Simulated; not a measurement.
# Phonons of InSe (R3m) against volume, part 2 of 3

Aim: how do the optical modes of InSe (R3m) move with volume?

DFT PBEsol+D3(BJ), scalar-relativistic, plane waves, PAW; PAW set soft_1.

So far: The structure; Bringing the structure to rest.

The database entry behind the starting cell differs from later determinations by our own check (c about 1.5 % long), so it need not match the best structure at ambient conditions.

In doubt: the program warns that the response may not be converged on this k-mesh (step 4), which bears on the force constants and all frequencies.

## Step 2: Bringing the structure to rest (continued)

ELF in the ac plane of the cell as run, not the conventional one, at fractional y = 0.001, with atoms of In within 0.2 Å of it. It is the smooth field of the valence electrons, not physical close to the nuclei.

Values, 12 rows by 16 columns, each cell a mean:
```
0.04 0.05 0.19 0.16 0.08 0.09 0.33 0.59 0.64 0.42 0.22 0.17 0.18 0.32 0.40 0.21
0.30 0.15 0.14 0.21 0.20 0.16 0.08 0.11 0.26 0.33 0.25 0.20 0.10 0.09 0.25 0.41
0.40 0.40 0.27 0.25 0.22 0.29 0.31 0.20 0.08 0.06 0.10 0.15 0.20 0.13 0.09 0.22
0.25 0.37 0.45 0.31 0.23 0.26 0.42 0.48 0.38 0.17 0.04 0.04 0.13 0.20 0.19 0.18
0.23 0.24 0.31 0.36 0.27 0.21 0.30 0.47 0.56 0.49 0.27 0.06 0.06 0.22 0.34 0.28
0.56 0.39 0.27 0.23 0.18 0.12 0.13 0.25 0.45 0.56 0.51 0.30 0.07 0.13 0.46 0.64
0.78 0.77 0.66 0.44 0.21 0.08 0.05 0.08 0.20 0.38 0.49 0.46 0.26 0.07 0.20 0.63
0.69 0.80 0.75 0.72 0.57 0.27 0.09 0.06 0.10 0.20 0.28 0.34 0.34 0.19 0.06 0.23
0.22 0.68 0.79 0.68 0.68 0.64 0.37 0.16 0.15 0.24 0.26 0.23 0.23 0.22 0.15 0.06
0.08 0.16 0.59 0.79 0.70 0.71 0.70 0.42 0.23 0.30 0.40 0.32 0.26 0.21 0.20 0.16
0.19 0.11 0.10 0.43 0.76 0.78 0.78 0.70 0.35 0.23 0.32 0.45 0.35 0.20 0.08 0.14
0.07 0.19 0.14 0.07 0.23 0.61 0.78 0.78 0.60 0.26 0.24 0.27 0.40 0.38 0.16 0.02
```
Columns run along a (8.4 Å), rows up along c (8.4 Å). Atoms in or near the plane, at fractional coordinates: In at (0.00, 0.00).

In this step the volume went from 29.24 to 27.38 Å³/atom.

## Step 3: Tight relaxation

Phonons need small forces and stress, so the relaxation is finished with tight tolerances on 12×12×12 k points.

Input file input.yaml:

```yaml
crystal:
  lattice:
    - [1.98038964, 1.1433784917, 8.0606835568]
    - [-1.98038964, 1.1433784917, 8.0606835568]
    - [0.0, -2.2867569835, 8.0606835568]
  atoms:
    - { symbol: Se, position: [0.3878188541, 0.3878188541, 0.3878188541] }
    - { symbol: Se, position: [0.1675682849, 0.1675682849, 0.1675682849] }
    - { symbol: In, position: [1.001147898, 0.001147898, 0.001147898] }
    - { symbol: In, position: [0.887464963, 0.887464963, 0.887464963] }
kpoints:
  mp_grid: { grid: [12, 12, 12] }
hamiltonian:
  xc: pbesol
  dispersion: d3bj
  pseudopotentials: { kind: paw, paw: { folder: soft_1 }, xc_functional: pbe }
scf:
  occupations: { method: fixed }
output:
  forces: true
  stress: true
  eigenvalues: true
relax:
  adjacent_minimum: "off"
  f_tol: 0.001
  max_steps: 60
  cell: { stress_tol: 0.01 }
```

Launch:

```bash
dft run input.yaml --threads 8 --pin off --max-ram 16384MiB --backend cpu --events-out ev --progress --plain --runs-dir out
```

Numbers of over 12 decimals in the logs are rounded to 6 here.

The log of the run:

```text
[...]
Crystal: 4 atoms, lattice volume = 109.513 Å³
Basis set: ecut = 420 eV, 2157 PW (Γ), FFT grids on a1−a3, a2−a3, a3, exchange–correlation on 54×54×120 points (8 copies of the dense FFT grid, shifted against one another)
Bands: 35, of which v1, the nominal top of the filled ones, is band 29 counted from 1 (28 counted from 0)
Symmetry: 6 space group operations
[...]
cell:  # Å, volume = 109.5125 Å³
    - [1.980390, 1.143378, 8.060684]
    - [-1.980390, 1.143378, 8.060684]
    - [0.0, -2.286757, 8.060684]
  atoms:
    - { symbol: Se, position: [0.3878188541, 0.3878188541, 0.3878188541] }
    - { symbol: Se, position: [0.167568, 0.167568, 0.167568] }
    - { symbol: In, position: [1.001147898, 0.0011479, 0.0011479] }
    - { symbol: In, position: [0.887465, 0.887465, 0.887464963] }
[key lines of the parts left out:]
SCF converged after 6 iterations
Free energy (F): -21902.500716 eV
Fermi energy:    7.936296 eV
P = ⅓ Tr σ = -0.0005 GPa (-0.005 kbar)
```

Run time: 39 s. Hardware: 8 threads of Arm Neoverse N1, shared host; peak memory 0.88 GiB; 5.1 min of CPU time.

Little changed from the start: no atom moved by 0.005 Å and no cell edge by 0.1 %.

Numbers from this step:

```yaml
pressure: -5.43e-4 GPa
```

The largest force component left is 0.89 meV/Å and the pressure is -0.001 GPa, within the tolerances set. The cell now holds 27.38 Å³/atom.

## Step 4: Zone-centre response at rest

The modes at rest are the reference of the series, and the response to a field gives the dielectric tensor and the Born charges.

Changes to input.yaml since step 3:

```diff
@@ -19,9 +19,6 @@
 output:
-  forces: true
-  stress: true
   eigenvalues: true
-relax:
-  adjacent_minimum: "off"
-  f_tol: 0.001
-  max_steps: 60
-  cell: { stress_tol: 0.01 }
+phonons:
+  method: dfpt
+  dielectric: true
+  rigid_motions: translations
```

The log of the run:

```text
[...]
Crystal: 4 atoms, lattice volume = 109.513 Å³
Basis set: ecut = 420 eV, 2157 PW (Γ), exchange–correlation on 120×120×120 points (8 copies of the dense FFT grid, shifted against one another)
Bands: 35, of which v1, the nominal top of the filled ones, is band 29 counted from 1 (28 counted from 0)
Symmetry: 6 space group operations
k-points: 476 of 1728 (irreducible under 2 space group operations, time reversal used)
[...]
SCF iter   1: F=—  HF=-21905.323955 eV  |F-HF|=—  |Δ(HF+E_count)|=         —  Δρ=5.20e-2  dr2=1.59e1  ethr=3.10e-3  ⟨swp⟩=5.0  Hψ=60784  notcnv=0  defer=1762
[...]
SCF iter  13: F=-21902.500716 eV  HF=-21902.500716 eV  |F-HF|=3.64e-12  |Δ(HF+E_count)|=  4.73e-11  Δρ=4.97e-8  dr2=3.16e-12  ethr=1.00e-12  ⟨swp⟩=6.0  Hψ=78086  notcnv=0
SCF 1 converged in 13 iterations: F = -21902.500716 eV  dr2 = 3.16e-12
[...]
NSCF: frozen V_eff on 12 k-points
DFPT response loops at Γ: preconditioner auto → Resta (q_TF=auto, 2.454 Å⁻¹)  ε∞=13.3 (no band partly filled); β = 1.00, the filter's whole step (`scf.mixing.beta` (0.50) is not read by the response loops at its default; to damp them type it under 1.00, their step now; it binds the ground state too); Broyden in place of MSR1
── the response to a field inside a basis, on 14×14×14 k-points: an SCF that follows is theirs, and a resumed run solves both again ──
Bands: 30, of which v1, the nominal top of the filled ones, is band 29 counted from 1 (28 counted from 0)
k-points: 280
[...]
Eigensolver: Dense (280 Hₖ)
SCF iter   1: F=—  HF=-21902.479812 eV  |F-HF|=—  |Δ(HF+E_count)|=         —  Δρ=1.08e-4  dr2=4.13e-6  ethr=1.00e-1
[...]
SCF iter   4: F=-21902.479817 eV  HF=-21902.479817 eV  |F-HF|=1.34e-8  |Δ(HF+E_count)|=   8.53e-8  Δρ=3.36e-6  dr2=2.01e-8  ethr=2.97e-10
SCF 1 converged in 4 iterations: F = -21902.479817 eV  dr2 = 2.01e-8
[...]
WARN: field response: ε∞ stands inside a basis, on 14×14×14 points; the force constants stand on the 12×12×12 k-mesh, whose period is 9.69 times the interband length at k = (-0.5000, -0.5000, -0.5000), direct gap 0.341 eV, under 14: take them and everything formed from them as unconverged, and compare with a denser kpoints.mp_grid
SCF converged after 13 iterations
Free energy (F): -21902.500716 eV
[...]
Internal energy: -21902.500716 eV  (E = F + TS)
E sigma→0 (E₀):  -21902.500716 eV
Fermi energy:    7.936296 eV
[...]
--- Band table (eV; the first three rows and the last of 476) ---
  k-point 0: bands = [... 25 lower, 6.4728, 6.4728, 6.7127, 6.7127, 9.8747, 10.0163, 12.2448, 12.2448, ... 2 higher]
  k-point 1: bands = [... 25 lower, 6.3249, 6.3687, 6.6402, 6.6526, 10.0146, 10.4086, 11.8097, 12.3116, ... 2 higher]
  k-point 2: bands = [... 25 lower, 6.0863, 6.1201, 6.4377, 6.7427, 10.1267, 10.5829, 11.6185, 12.3076, ... 2 higher]
  k-point 475: bands = [... 25 lower, 6.4009, 6.7974, 6.7974, 7.9363, 8.2774, 10.1114, 12.1054, 12.1054, ... 2 higher]
--- Phonons (Γ-DFPT): 8 representative perturbations + reference, on 476 of 1728 k-points (Σ response iterations 24) ---
  k mesh reduced under 2 symmetry operations, with k and −k counted as one. Each operation leaves every solved perturbation unchanged. A smaller set is not considered because the run solves the response to a homogeneous field
  ASR residual: 8.758e-5 → 0.000e0 eV/Å²; symmetrization residual: 1.415e-5 eV/Å²
  pairwise dispersion correction: d3bj (s6 = 1.0, s8 = 2.9491, a1 = 0.4466, a2_bohr = 6.1742), with the weights of each atom's references fixed at the reference crystal's, and the forces and stress that the weights' published response gives there kept as a pressure on the atom's counted neighbours (hamiltonian.dispersion)
  ASR residual per site (eV/Å²): 1.79e-5 1.62e-5 8.45e-5 8.76e-5
  Γ frequencies (cm⁻¹): 0.00 0.00 0.00 39.69 39.69 119.08 176.91 176.91 179.50 179.50 191.61 230.27
  ε∞ (high-frequency dielectric tensor):
        9.011164     0.000000    -0.000000
        0.000000     9.011164    -0.000000
       -0.000000    -0.000000    11.638416
  ε⁰ (static dielectric tensor: ions relaxed, cell fixed):
       12.335338     0.000000    -0.000000
        0.000000    12.335338    -0.000000
       -0.000000    -0.000000    12.699749
  ε⁰ − ε∞ (ionic part):
        3.324174     0.000000    -0.000000
        0.000000     3.324174     0.000000
       -0.000000     0.000000     1.061333
  softest optical mode at Γ: 39.69 cm⁻¹; the repairs (sum rule, projections) moved no ω² at Γ by more than (0.89 cm⁻¹)²
  Born effective charges Z* (e; rows j = field, columns β = displacement):
    site 0:
        -2.36119    0.00000    0.00000
         0.00000   -2.36119   -0.00000
         0.00000   -0.00000   -1.50484
    site 1:
        -2.32345    0.00000    0.00000
        -0.00000   -2.32345   -0.00000
         0.00000   -0.00000   -1.33703
    site 2:
         2.29906   -0.00000   -0.00000
        -0.00000    2.29906    0.00000
        -0.00000    0.00000    1.48151
    site 3:
         2.38558    0.00000   -0.00000
         0.00000    2.38558    0.00000
        -0.00000    0.00000    1.36037
  Z* charge neutrality: 7.108e-3 e pre-enforcement
  solved inside a basis spanned on kpoints, on 14×14×14 k-points transformed towards the longest dipole: ε∞ is read to err by 4.8e-2, Z* by 2.1e-2 e (field_mesh: kpoints solves on kpoints); Z* is corrected for what the basis lacks
  optical modes at Γ without the LO–TO term, one row a degenerate level:
      ω (cm⁻¹)  modes    IR ((D/Å)²/amu)
         39.69      2             0.0037
        119.08      1             0.0028
        176.91      2             3.5043
        179.50      2             7.3148
        191.61      1             1.9926
        230.27      1             0.0013
  optical modes at Γ + LO–TO along q̂ = [1.0000, 0.0000, 0.0000]:
      ω (cm⁻¹)  modes    IR ((D/Å)²/amu)
         39.69      1             0.0019
         39.72      1             0.0010
        119.08      1             0.0028
        176.91      1             1.7522
        177.71      1             0.0069
        179.50      1             3.6574
        191.61      1             1.9926
        208.88      1             5.4035
        230.27      1             0.0013
  optical modes at Γ + LO–TO along q̂ = [0.0000, 1.0000, 0.0000]:
      ω (cm⁻¹)  modes    IR ((D/Å)²/amu)
         39.69      1             0.0019
         39.72      1             0.0010
        119.08      1             0.0028
        176.91      1             1.7522
        177.71      1             0.0069
        179.50      1             3.6574
        191.61      1             1.9926
        208.88      1             5.4035
        230.27      1             0.0013
  optical modes at Γ + LO–TO along q̂ = [0.0000, 0.0000, 1.0000]:
      ω (cm⁻¹)  modes    IR ((D/Å)²/amu)
         39.69      2             0.0037
        119.10      1             0.0021
        176.91      2             3.5043
        179.50      2             7.3148
        200.12      1             1.9926
        230.27      1             0.0020
```

The job ended after 20 min (8 threads; peak memory 7.2 GiB).

In the SCF lines HF is the Harris–Foulkes energy and dr2 the Hartree energy of the density residual, in eV; the loop may stop once dr2 is under the threshold and the program's other checks hold. Hψ counts applications of the Hamiltonian.

Numbers from this step:

```yaml
sum_rule_residual_before_enforcement: 8.76e-5 eV/Å²
miss_of_the_charge_sum_rule: 0.007108 e
estimated_error_of_the_dielectric_tensor: 0.04811
estimated_error_of_the_born_charges: 0.02072 e
point_group: 3m
highest_optical_mode_at_the_zone_centre_no_lo_to_term: 230.3 cm⁻¹
lowest_optical_zone_centre_mode: 39.69 cm⁻¹
mean_high_frequency_dielectric_constant: 9.887
largest_born_charge_third_of_the_trace: -2.076 e
mean_static_dielectric_constant: 12.46
top_of_the_zone_centre_spectrum_with_the_field: 230.3 cm⁻¹
```

Without the LO-TO term. Patterns of degenerate modes are one choice out of their space. The modes at Γ (shares of kinetic energy by element, %):

| mode | frequency (cm⁻¹) | symmetry | Se % | In % |
| --- | --- | --- | --- | --- |
| 1 | 0.0 | acoustic | 41 | 59 |
| 2 | 0.0 | acoustic | 41 | 59 |
| 3 | 0.0 | acoustic | 41 | 59 |
| 4 | 39.7 | E | 36 | 64 |
| 5 | 39.7 | E | 36 | 64 |
| 6 | 119.1 | A1 | 70 | 30 |
| 7 | 176.9 | E | 62 | 38 |
| 8 | 176.9 | E | 62 | 38 |
| 9 | 179.5 | E | 61 | 39 |
| 10 | 179.5 | E | 61 | 39 |
| 11 | 191.6 | A1 | 59 | 41 |
| 12 | 230.3 | A1 | 30 | 70 |

Displacements in mode 5 (39.7 cm⁻¹), the largest set to 1:
```
Se1  0.28 -0.91  0.00
Se2 -0.28  0.89  0.00
In3  0.31 -0.99  0.00
In4 -0.31  1.00  0.00
```

Displacements in mode 12 (230.3 cm⁻¹), the largest set to 1:
```
Se1  0.00  0.00  0.76
Se2  0.00  0.00 -0.81
In3  0.00  0.00 -0.97
In4  0.00  0.00  1.00
```

Optical modes at the zone centre, without and with the macroscopic field of the longitudinal modes; each column is sorted by frequency, so a row need not hold one and the same mode. Modes with and without the field, by row:

| rank among optical modes | no field (cm⁻¹) | q along (1, 0, 0) (cm⁻¹) | q along (0, 0, 1) (cm⁻¹) |
| --- | --- | --- | --- |
| 1 | 39.7 | 39.7 | 39.7 |
| 2 | 39.7 | 39.7 | 39.7 |
| 3 | 119.1 | 119.1 | 119.1 |
| 4 | 176.9 | 176.9 | 176.9 |
| 5 | 176.9 | 177.7 | 176.9 |
| 6 | 179.5 | 179.5 | 179.5 |
| 7 | 179.5 | 191.6 | 179.5 |
| 8 | 191.6 | 208.9 | 200.1 |
| 9 | 230.3 | 230.3 | 230.3 |

Born charge (rows field, columns displacement) (e), principal values of the symmetric part by kind of site:

| atom | atoms with these values | low | middle | high | mean |
| --- | --- | --- | --- | --- | --- |
| Se1 | 1 | -2.36 | -2.36 | -1.50 | -2.08 |
| Se2 | 1 | -2.32 | -2.32 | -1.34 | -1.99 |
| In3 | 1 | 1.48 | 2.30 | 2.30 | 2.03 |
| In4 | 1 | 1.36 | 2.39 | 2.39 | 2.04 |

In full for Se2:

```
-2.32  0.00  0.00
 0.00 -2.32  0.00
 0.00  0.00 -1.34
```

High-frequency dielectric tensor:

```
 9.01  0.00  0.00
 0.00  9.01  0.00
 0.00  0.00 11.64
```

Static dielectric tensor (ions relaxed, fixed cell):

```
12.34  0.00  0.00
 0.00 12.34  0.00
 0.00  0.00 12.70
```

Transverse modes. Lines of the infrared spectrum (strongest = 100):

| position (cm⁻¹) | label | relative intensity |
| --- | --- | --- |
| 40 | E | 0.1 |
| 119 | A1 | 0.0 |
| 177 | E | 48 |
| 180 | E | 100 |
| 192 | A1 | 27 |
| 230 | A1 | 0.0 |

Before it was imposed, the acoustic sum rule was missed by 8.8e-5 eV/Å² and the charge sum rule by 0.0071 e. Small misses are needed for a sound result but don't prove that mesh and cutoff are converged. The lowest optical mode is real, 39.7 cm⁻¹.

The log warns of the k mesh: “the force constants stand on the 12×12×12 k-mesh, whose period is 9.69 times the interband length at k = (-0.5000, -0.5000, -0.5000), direct gap 0.341 eV, under 14: take them and everything formed from them as unconverged”. So the frequencies of this run count as unconverged too.

## Step 5: Relaxation of a member: 0.96 times the volume at rest

The cell is set to 0.96 times the volume at rest, and shape and atoms relax at that volume.

Input file input.yaml:

```yaml
crystal:
  lattice:
    - [1.956039564, 1.1293199688, 7.9321172829]
    - [-1.956039564, 1.1293199688, 7.9321172829]
    - [0.0, -2.2586399376, 7.9321172829]
  atoms:
    - { symbol: Se, position: [0.3888489812, 0.3888489812, 0.3888489812] }
    - { symbol: Se, position: [0.1665627019, 0.1665627019, 0.1665627019] }
    - { symbol: In, position: [1.0014047207, 0.0014047207, 0.0014047207] }
    - { symbol: In, position: [0.8871835962, 0.8871835962, 0.8871835962] }
kpoints:
  mp_grid: { grid: [12, 12, 12] }
hamiltonian:
  xc: pbesol
  dispersion: d3bj
  pseudopotentials: { kind: paw, paw: { folder: soft_1 }, xc_functional: pbe }
scf:
  occupations: { method: gaussian, width: 0.02 }
output:
  forces: true
  stress: true
  eigenvalues: true
relax:
  adjacent_minimum: "off"
  f_tol: 0.001
  max_steps: 60
  cell: { stress_tol: 0.01, fix: [volume] }
```

The log of the run:

```text
[...]
Crystal: 4 atoms, lattice volume = 105.132 Å³
Basis set: ecut = 420 eV, 2091 PW (Γ), FFT grids on a1−a3, a2−a3, a3, exchange–correlation on 54×54×120 points (8 copies of the dense FFT grid, shifted against one another)
Bands: 35, of which v1, the nominal top of the filled ones, is band 29 counted from 1 (28 counted from 0)
Symmetry: 6 space group operations
[...]
cell:  # Å, volume = 105.1320 Å³
    - [1.957459, 1.130140, 7.920616]
    - [-1.957459, 1.130140, 7.920616]
    - [-1.212379062998135e-19, -2.260279, 7.920616]
  atoms:
    - { symbol: Se, position: [0.389809, 0.389809, 0.389809] }
    - { symbol: Se, position: [0.165631, 0.165631, 0.165631] }
    - { symbol: In, position: [1.001588, 0.0015885, 0.0015885] }
    - { symbol: In, position: [0.886971, 0.886971, 0.886971] }
[key lines of the parts left out:]
SCF converged after 7 iterations
Free energy (F): -21902.479558 eV
Fermi energy:    8.716376 eV
P = ⅓ Tr σ = 1.6335 GPa (16.335 kbar)
```

Wall time 97 s (8 threads); peak memory 0.88 GiB.

The steps of the relaxation:

| step | energy less that of the first step (eV) | largest force component (eV/Å) | pressure (GPa) | volume (Å³) |
| --- | --- | --- | --- | --- |
| 1 | 0.0000 | 0.1568 | 2.09 | 105.13 |
| 2 | 0.0064 | 0.2395 | 0.96 | 105.13 |
| 3 | -0.0031 | 0.0154 | 1.64 | 105.13 |
| 4 | -0.0031 | 0.0053 | 1.63 | 105.13 |
| 5 | -0.0031 | 0.0001 | 1.63 | 105.13 |
| 6* | -0.0031 | 0.0001 | 1.63 | 105.13 |

Relaxation steps marked * repeat the geometry before them on a plane-wave basis chosen anew for their cell, so energy and pressure can jump there. Relaxation step 2 was tried and not accepted.

Forces are held to the 6 operations that the run works with; a distortion that breaks them can't arise in this run.

| conventional cell, symmetrised | before | after | change |
| --- | --- | --- | --- |
| a (Å) | 3.912 | 3.915 | +0.1 % |
| b (Å) | 3.912 | 3.915 | +0.1 % |
| c (Å) | 23.796 | 23.762 | -0.1 % |
| volume (Å³/atom) | 26.28 | 26.28 | +0.0 % |

The atoms that moved most (Å, as changes of fractional coordinates times the final cell):

| atom | dx | dy | dz | length |
| --- | --- | --- | --- | --- |
| Se1 | 0.000 | 0.000 | 0.023 | 0.023 |
| Se2 | 0.000 | 0.000 | -0.022 | 0.022 |
| In4 | 0.000 | 0.000 | -0.005 | 0.005 |

The relaxed structure:

```xyz
4
Lattice="1.9575 1.1301 7.9206 -1.9575 1.1301 7.9206 0.0000 -2.2603 7.9206" Properties=species:S:1:pos:R:3 pbc="T T T"
Se    0.0000    0.0000    9.2626
Se    0.0000    0.0000    3.9357
In    1.9575    1.1301    7.9584
In    0.0000    0.0000   21.0761
```

This step gave:

```
pressure          : 1.634 GPa
gap on the k-mesh : 0.4620 eV
volume per atom   : 26.28 Å³
```

The largest force component left is 0.074 meV/Å, at a pressure of 1.63 GPa.

[end of part 2 of 3]

[Logs are printed without paths, hosts, clocks, repeated set-up lines and the standing remarks that a program may print on its own settings, such as how far it seeks lower states.]

[Hosts, paths, dates, database ids (printed as entryN), source tags and the programs' standing remarks are cut or masked in the printed files.]
